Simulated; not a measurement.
# Kohn anomalies in Os-Ru-Os stack of (111) layers, part 2 of 2

Aim: see how the phonons of Os-Ru-Os stack of (111) layers along the first symmetry line respond to the electronic smearing. The first relaxation steps of the session are not shown, so no cell shown is the starting entry, unless a step says so.

DFT LDA, scalar-relativistic, plane waves, PAW; PAW set soft_1.

So far. Step 4 (Phonons along a line: Fermi–Dirac smearing of 0.25 eV): Against step 3 (now smearing width 0.25 eV), the free energy moves by -83.7 meV an atom.

### Step 5. Wavevectors along a line: Fermi–Dirac smearing of 0.04 eV

The smearing blurs the Fermi surface that screens the phonons; a Fermi–Dirac width is an electronic temperature.

The input, input.yaml:

```yaml
crystal:
  lattice:
    - [2.6325290245, 0.0, 0.0]
    - [-1.3162645122, 2.2798370114, 0.0]
    - [0.0, 0.0, 32.5290788497]
  atoms:
    - { symbol: Os, position: [0.0, 0.0, 0.1709947203] }
    - { symbol: Ru, position: [0.3333333333, 0.6666666667, 0.2361662325] }
    - { symbol: Os, position: [0.6666666667, 0.3333333333, 0.3013377447] }
  periodic: [true, true, false]
kpoints:
  mp_grid: { grid: [18, 18, 1] }
hamiltonian:
  xc: lda
  pseudopotentials: { kind: paw, paw: { folder: soft_1 }, xc_functional: pbe }
scf:
  occupations: { method: fermi_dirac, width: 0.04 }
output:
  eigenvalues: true
phonons:
  method: dfpt
  qpoints:
    - [0, 0, 0]
    - [0.166666667, 0.0, 0.0]
    - [0.333333333, 0.0, 0.0]
    - [0.5, 0.0, 0.0]
```

Narrower smearing comes nearer the zero-temperature value but asks more of the mesh.

Started as:

```sh
> dft run input.yaml --threads 4 --pin off --max-ram 12288MiB --backend cpu --events-out ev --progress --plain --runs-dir out
```

Numbers of over 12 decimals in the logs are rounded to 6 here.

What it wrote:

```text
[...]
Crystal: 3 atoms, lattice volume = 195.231 Å³
Basis set: ecut = 420 eV, 3919 PW (Γ), exchange–correlation on 36×36×450 points (8 copies of the dense FFT grid, shifted against one another)
Bands: 29, of which v1, the nominal top of the filled ones, is band 24 counted from 1 (23 counted from 0)
Symmetry: 12 space group operations
k-points: 37 of 324 (irreducible under 6 space group operations, time reversal used)
[...]
SCF iter   1: F=—  HF=-27996.795202 eV  |F-HF|=—  |Δ(HF+E_count)|=         —  Δρ=6.21e-2  dr2=1.30e1  ethr=3.10e-3  ⟨swp⟩=16.8  Hψ=9438  notcnv=0
[...]
SCF iter  11: F=-27994.712558 eV  HF=-27994.712558 eV  |F-HF|=1.78e-10  |Δ(HF+E_count)|=   1.75e-9  Δρ=5.47e-8  dr2=7.82e-12  ethr=1.00e-12  ⟨swp⟩=17.6  Hψ=9789  notcnv=0
SCF 1 converged in 11 iterations: F = -27994.712558 eV  dr2 = 7.82e-12
[...]
SCF converged after 11 iterations
Free energy (F): -27994.712558 eV
[...]
Internal energy: -27994.701504 eV  (E = F + TS)
E sigma→0 (E₀):  -27994.707031 eV
Entropy (-TS):   -0.011054 eV (-3.685 meV/atom)
Fermi energy:    -5.675548 eV
[...]
--- Band table (eV; the first three rows and the last of 37) ---
  k-point 0: bands = [... 20 lower, -8.3527, -7.9671, -7.9671, -6.6220, -5.8265, -5.8265, -5.0968, -4.6232, ... 1 higher]
  k-point 1: bands = [... 20 lower, -8.2315, -8.0301, -7.8434, -6.8259, -5.8933, -5.8790, -5.5480, -4.6190, ... 1 higher]
  k-point 2: bands = [... 20 lower, -8.0606, -8.0566, -7.4774, -7.2553, -6.2754, -5.9787, -5.9411, -4.6302, ... 1 higher]
  k-point 36: bands = [... 20 lower, -8.2683, -8.2683, -6.1874, -6.1874, -4.3931, -4.3931, -4.1071, 1.6895, ... 1 higher]
[...]
ASR residual: 8.495e-4 → 0.000e0 eV/Å²; symmetrization residual: 2.071e-5 eV/Å²
[...]
ASR residual per site (eV/Å²): 3.70e-4 8.49e-4 3.50e-4
  Γ frequencies (cm⁻¹): 0.00 0.00 0.00 83.96 83.96 142.94 142.94 156.21 249.49
[...]
--- Phonons (arbitrary-q DFPT): 4 explicit q-points ---
[...]
```

Wall time 13 min (4 threads of Arm Neoverse V1, shared host); peak memory 3.3 GiB; 50 min of CPU time.

Each wavevector solved by linear response. Frequency against |q| along the line; 7 of 9 lines:

```csv
|q| along the line (Å⁻¹),mode 1 (cm⁻¹),mode 2 (cm⁻¹),mode 3 (cm⁻¹),mode 4 (cm⁻¹),mode 5 (cm⁻¹),mode 6 (cm⁻¹),mode 7 (cm⁻¹)
0.000,0,0,0,84.0,84.0,143,143
0.459,56.8,78.0,106,128,140,152,172
0.919,106,113,125,136,173,180,194
1.378,94.0,109,110,148,164,173,179
```

Against step 3 (now smearing width 0.04 eV), the free energy moves by +11.4 meV an atom.

### Step 6. Phonons along a line: Methfessel–Paxton smearing of 0.2 eV

The smearing blurs the Fermi surface that screens the phonons; a Methfessel–Paxton width blurs it less than a thermal one.

Changes to input.yaml since step 5:

```diff
@@ -16,3 +16,3 @@
 scf:
-  occupations: { method: fermi_dirac, width: 0.04 }
+  occupations: { method: methfessel_paxton, width: 0.2 }
 output:
```

What it wrote:

```text
[...]
Crystal: 3 atoms, lattice volume = 195.231 Å³
Basis set: ecut = 420 eV, 3919 PW (Γ), exchange–correlation on 36×36×450 points (8 copies of the dense FFT grid, shifted against one another)
Bands: 29, of which v1, the nominal top of the filled ones, is band 24 counted from 1 (23 counted from 0)
Symmetry: 12 space group operations
k-points: 37 of 324 (irreducible under 6 space group operations, time reversal used)
[...]
SCF iter   1: F=—  HF=-27996.788193 eV  |F-HF|=—  |Δ(HF+E_count)|=         —  Δρ=6.23e-2  dr2=1.31e1  ethr=3.10e-3  ⟨swp⟩=16.0  Hψ=20194  notcnv=0  defer=8
[...]
SCF iter  12: F=-27994.704184 eV  HF=-27994.704184 eV  |F-HF|=2.22e-10  |Δ(HF+E_count)|=  5.86e-10  S|Δr|=    0.00e0  Δρ=3.86e-8  dr2=4.76e-12  ethr=1.00e-12  ⟨swp⟩=29.2  Hψ=12795  notcnv=0
SCF 1 converged in 12 iterations: F = -27994.704184 eV  dr2 = 4.76e-12
[...]
SCF converged after 12 iterations
Stability not checked: this state was not tested for a lower state beside it, because cold or Methfessel-Paxton smearing, or corrected tetrahedra, fill the levels in a way that the test cannot read (fill_not_monotonic; see scf.lower_state_search)
Free energy (F): -27994.704184 eV
[...]
Internal energy: -27994.713128 eV  (E = F + TS)
E sigma→0 (E₀):  -27994.706420 eV
Entropy (-TS):   0.008944 eV (2.981 meV/atom)
Fermi energy:    -5.684075 eV
[...]
--- Band table (eV; the first three rows and the last of 37) ---
  k-point 0: bands = [... 20 lower, -8.3534, -7.9715, -7.9715, -6.6213, -5.8237, -5.8237, -5.0956, -4.6220, ... 6 higher]
  k-point 1: bands = [... 20 lower, -8.2306, -8.0340, -7.8478, -6.8252, -5.8905, -5.8765, -5.5468, -4.6177, ... 6 higher]
  k-point 2: bands = [... 20 lower, -8.0614, -8.0574, -7.4817, -7.2545, -6.2742, -5.9771, -5.9384, -4.6288, ... 6 higher]
  k-point 36: bands = [... 20 lower, -8.2716, -8.2705, -6.1844, -6.1844, -4.3903, -4.3903, -4.1040, 1.6885, ... 6 higher]
  ° read free of the cell's end (the report's vacuum.weakly_bound_levels)
[...]
ASR residual: 1.854e-4 → 0.000e0 eV/Å²; symmetrization residual: 5.175e-5 eV/Å²
[...]
ASR residual per site (eV/Å²): 1.81e-4 1.84e-4 1.85e-4
  Γ frequencies (cm⁻¹): 0.00 0.00 0.00 82.55 82.55 142.61 142.61 155.59 249.81
[...]
--- Phonons (arbitrary-q DFPT): 4 explicit q-points ---
[...]
```

It took 14 min on 4 threads; peak memory 3.6 GiB.

Each wavevector solved by linear response. The frequency by |q| along the line; 7 of 9 lines:

```
|q| along the line (Å⁻¹)  mode 1 (cm⁻¹)  mode 2 (cm⁻¹)  mode 3 (cm⁻¹)  mode 4 (cm⁻¹)  mode 5 (cm⁻¹)  mode 6 (cm⁻¹)  mode 7 (cm⁻¹)
                   0.000              0              0              0           82.5           82.5            143            143
                   0.459           56.3           77.2            106            127            140            152            172
                   0.919            106            112            124            136            172            179            194
                   1.378           99.1            110            112            147            163            175            176
```

Against step 3 (now occupations Methfessel-Paxton and smearing width 0.2 eV), the free energy moves by +14.2 meV an atom.

### Step 7. The lowest branch at each setting

Lowest frequency against |q| along the line:

```csv
|q| along the line (Å⁻¹),"fermi dirac 0.1 eV, k 18x18x1 (cm⁻¹)","fermi dirac 0.25 eV, k 18x18x1 (cm⁻¹)","fermi dirac 0.04 eV, k 18x18x1 (cm⁻¹)","methfessel paxton 0.2 eV, k 18x18x1 (cm⁻¹)"
0.000,0,0,0,0
0.459,55.9,55.3,56.8,56.3
0.919,107,109,106,106
1.378,100,103,94.0,99.1
```

### Step 8. Summary of results

* phonon run of the rows without a label of their own: LDA, k 18×18×1
* lowest branch at the last solved point, Fermi–Dirac 0.1 eV: 100 cm⁻¹ at |q| = 1.38 Å⁻¹
* lowest branch at the last solved point, Fermi–Dirac 0.25 eV: 103 cm⁻¹ at |q| = 1.38 Å⁻¹
* lowest branch at the last solved point, Fermi–Dirac 0.04 eV: 94.0 cm⁻¹ at |q| = 1.38 Å⁻¹
* lowest branch at the last solved point, Methfessel–Paxton 0.2 eV: 99.1 cm⁻¹ at |q| = 1.38 Å⁻¹

No branch softens by more than 4 % of the top frequency as the smearing narrows, so no anomaly that hangs on the smearing shows at these points. The line holds 4 wavevectors, so a narrow dip between them would be missed. Between Fermi–Dirac 0.25 eV and Fermi–Dirac 0.04 eV the largest change, with modes counted by rank of frequency, is in mode 7 at |q| = 0.919 Å⁻¹, from 182 to 194 cm⁻¹. Where branches cross, a count by rank can hide a softening. At the narrowest width the k mesh may not resolve the Fermi surface, so part of the change can be mesh noise. Spin–orbit coupling, left out here, matters for Os. The PAW files were made for PBE; under other functionals the run regenerates their frozen core. The structure was built by hand as an ordered model, and its stability against other phases was not tested.

[Logs are printed without paths, hosts, clocks, repeated set-up lines and the standing remarks that a program may print on its own settings, such as how far it seeks lower states.]

[Hosts, paths, dates, database ids (printed as entryN), source tags and the programs' standing remarks are cut or masked in the printed files.]
